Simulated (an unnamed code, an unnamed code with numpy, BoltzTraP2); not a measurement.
# SiGeC2 (invented, CuAu-ordered zincblende type): |S| of electrons against n = N_ionised, fitted and tested on a withheld row

System: SiGeC2 (invented, CuAu-ordered zincblende type), 1 Si, 1 Ge and 2 C in the cell, space group P-4m2. Cell as run: a = 3.156, b = 3.156, c = 4.453 Å, angles 90.0, 90.0, 90.0°, 4 atoms. From the study “SiGeC2 (invented, CuAu-ordered zincblende type): polar coupling, polarons and model mobilities”.

Method: DFT PBEsol, scalar-relativistic, plane waves, PAW (unnamed code). Settings shared by all rows: cutoff 420 eV. The relaxation-time mobilities include in-scattering, computed again from the inputs after a first pass without it. The continuum model cannot tell whether a carrier traps itself on a few atoms, as holes do in many halides and oxides. Two models stand side by side: the polaron model dresses the carrier and counts polar modes alone, while the relaxation-time model keeps the bare mass and adds acoustic and impurity scattering, so their mobilities need not agree. Hellwarth's formula also reads low where kT is well under the phonon energy, by about 3kT/2ħω. These are closed-form models on parabolic, isotropic bands, good for trends.

Parabolic valleys; elastic rates added, polar scattering with in-scattering (Rode's ladder).

The table, with one value held back:

| n = N_ionised (cm⁻³) | \|S\| of electrons (μV/K) |
| --- | --- |
| 1.000e15 | 977 |
| 1.000e16 | 787 |
| 1.000e17 | 605 |
| 1.000e18 | ? |
| 1.000e19 | 220 |
| 1.000e20 | 76 |

Choose a law, fit it, and give the withheld |S| of electrons (n = N_ionised = 1.000e18 cm⁻³).

**Law.** For a non-degenerate semiconductor the Seebeck coefficient moves by (k/e) ln 10 = 198 μV/K for each decade of carriers, a straight line in log10 n. Only rows with |S| over 200 μV/K (a picked bound, near the onset of degeneracy) and past any maximum of |S| are used. In symbols, S = c0 + c1 log10 n, with |S| of electrons in μV/K.

**Fit.** Least squares on 4 rows: the means are 16.75 for log10 n and 647.25 for the value; the sums about the means are Sxx = 8.75 and Sxy = -1653.75. So c1 = Sxy/Sxx = -189 and c0 = 647.25 − c1 × 16.75 = 3813.

| n = N_ionised (cm⁻³) | log10 n | computed | fit | computed − fit |
| --- | --- | --- | --- | --- |
| 1.000e15 | 15 | 977 | 978.0 | -1.0 |
| 1.000e16 | 16 | 787 | 789.0 | -2.0 |
| 1.000e17 | 17 | 605 | 600.0 | 5.0 |
| 1.000e19 | 19 | 220 | 222.0 | -2.0 |

The slope is -189 μV/K a decade, 95 % of the non-degenerate 198.

**Prediction.** At n = N_ionised = 1.000e18 cm⁻³, log10 n = 18, so the law predicts 411.0 μV/K. The computed value is 419 μV/K, 8.0 above the prediction (1.9 % of it). The row lies between fitted rows, so this is an interpolation. The miss is 2.7 times the rms residual of the fit, 2.9.

Measured cost of this study's runs, whether or not they are used above (PBEsol, SiGeC2, 4 atoms), all on 2 threads of Arm Neoverse V2, shared host:

| program | run | k-mesh | cutoff | dense mesh | runs | wall time |
| --- | --- | --- | --- | --- | --- | --- |
| unnamed code | SCF | 6×6×4 | 420 eV | – | 1 | 1.1 s |
| unnamed code | cell relaxation | 6×6×4 | 420 eV | – | 1 | 5.7 s |
| unnamed code | cell relaxation | 8×8×6 | 420 eV | – | 2 | 6.2 to 8.4 s each |
| unnamed code | SCF, dense-mesh levels and bands, from a saved state | 8×8×6 | 420 eV | 18×18×14 | 1 | 16 s |
| unnamed code | SCF and states at listed k-points, from a saved state | 8×8×6 | 420 eV | – | 3 | 3.3 to 7.8 s each |
| BoltzTraP2 | BoltzTraP2 interpolation and integration | – | – | 18×18×14 | 1 | 5.8 s |
| unnamed code | relaxation of atoms and states at listed k-points | 8×8×6 | 420 eV | – | 6 | 4.9 to 19 s each |
| unnamed code | SCF | 8×8×6 | 420 eV | – | 1 | 3 s |
| unnamed code | DFPT phonons | 8×8×6 | 420 eV | – | 1 | 74 s |

[Hosts, paths, dates, database ids (printed as entryN), source tags and the programs' standing remarks are cut or masked in the printed files.]
